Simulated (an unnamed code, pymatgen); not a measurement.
## Diffraction from CrRh2S4 with Cr on site 2 exchanged with Rh on site 1

Space group C2/m (no. 12), a = 12.2872 Å, b = 3.4880 Å, c = 6.1974 Å, β = 119.41°.

| site | atom | x | y | z |
| --- | --- | --- | --- | --- |
| 4i | Rh | 0.2655 | 0 | 0.2814 |
| 2a | Cr | 0 | 0 | 0 |
| 4i | S | 0.1290 | 0 | 0.4478 |
| 4i | S | 0.3697 | 0 | 0.0294 |

The structure is made up (other elements in a known structure type) and was relaxed with DFT (PBE) in that symmetry; it need not be stable.

Simulated with pymatgen: kinematic powder X-ray diffraction, neutral independent atoms without anomalous dispersion, Lorentz-polarisation factor of an unpolarised beam without monochromator; isotropic B of 1.03 Å² (Rh), 1.2 Å² (Cr) and 1.21 Å² (S).

Radiation: Co Kα1 X-rays, λ = 1.78896 Å; lines of intensity 0.1 or more. Sites are counted in the order of the table. The series: Cr on site 2 exchanged with Rh on site 1. At x = 0.3 the mixed sites hold 0.85 Rh, 0.15 Cr (multiplicity 4); 0.7 Cr, 0.3 Rh (multiplicity 2), and the other members scale with x.

The cell is held, so positions stay and only intensities move (strongest line of each pattern = 100).

```csv
2θ (°),hkl,x = 0,0.02,0.1,0.3
19.07,001,1.1,1.3,2.3,6.6
19.24,200,100.0,100.0,100.0,92.2
19.33,2 0 -1,16.0,16.9,21.1,33.9
31.30,110,2.7,3.0,4.2,8.4
33.40,201,14.8,15.4,17.7,24.0
33.56,2 0 -2,33.8,34.7,38.5,47.3
33.86,4 0 -1,7.8,8.1,9.7,14.0
34.23,1 1 -1,71.7,73.5,81.6,100.0
38.70,002,0.5,0.4,0.2,<0.1
39.06,400,8.6,8.9,9.9,12.3
39.24,4 0 -2,42.0,42.4,44.1,45.5
39.43,111,80.8,81.5,84.8,87.7
39.70,3 1 -1,1.7,1.6,1.0,<0.1
42.03,310,13.2,13.7,15.9,22.1
46.43,1 1 -2,0.5,0.5,0.3,<0.1
46.66,3 1 -2,3.7,3.9,4.8,7.4
```

Among lines that reach an intensity of 2 and stay in both lists, at x = 0.3 001 rises most in proportion (1.1 to 6.6) and 200 falls most (100.0 to 92.2). Each list is scaled to its own strongest line, so a change of that line moves all others; ratios of lines are what counts.

The contrast between Cr and Rh is 21 electrons for X-rays and 2.25 fm for neutrons (3.635 and 5.88 fm).

Q: Read x from I(001) = 3.13, I(200) = 100.00.

The ratio I(001)/I(200) runs 0.011 at 0, 0.013 at 0.02, 0.023 at 0.1, 0.072 at 0.3. The sample's 0.031 interpolates to 0.155 on a logarithmic scale of the ratio; the value used was 0.15.

The same ends with neutrons of λ = 1 Å (isotropic B of 0.43 Å² (Rh), 0.5 Å² (Cr) and 0.62 Å² (S)), 2θ from 2° to 35°, the lines of either list (24 at most); a dash means under 0.1:

```
2θ (°)     hkl  x = 0   0.3
 10.63     001    1.7   3.9
 10.72     200   51.0  36.4
 10.77  2 0 -1   13.1  17.4
 17.34     110    3.4   5.7
 18.49     201   12.2  13.7
 18.57  2 0 -2   19.1  19.2
 18.74  4 0 -1    7.2   8.7
 18.94  1 1 -1   43.8  43.8
 21.35     002    1.1   2.6
 21.54     400    1.9   1.9
 21.64  4 0 -2   50.5  42.9
 21.74     111  100.0  85.2
 21.88  3 1 -1    1.5   4.0
 23.13     310   15.0  17.1
 25.46  1 1 -2    0.4     -
 25.58  3 1 -2    5.1   6.5
 28.37     202   33.2  33.6
 28.46  2 0 -3      -   0.2
 28.48     401    0.9   0.4
 28.63  4 0 -3    1.8   2.2
 28.72     311   81.3  82.0
 28.75  6 0 -1    0.2     -
 28.81  6 0 -2   47.7  47.8
 28.94  5 1 -1   69.6  69.8
```

Wall times in the study that this comes from, which may hold more runs than are used here (CrRh2S4), all on 4 threads of Arm Neoverse V1, shared host:

| program | run | level | atoms | k-mesh | cutoff | runs | wall time |
| --- | --- | --- | --- | --- | --- | --- | --- |
| pymatgen | X-ray powder pattern | – | – | – | – | 5 | 1.6 s each |
| pymatgen | neutron powder pattern | – | – | – | – | 2 | 1.6 s each |
| unnamed code | cell relaxation | PBE, spin-polarised | 7 | 8×8×5 | 420 eV | 1 | 2.2 min |

[Logs are printed without paths, hosts, clocks, repeated set-up lines and the standing remarks that a program may print on its own settings, such as how far it seeks lower states.]

[A formula made up here can match a known compound.]
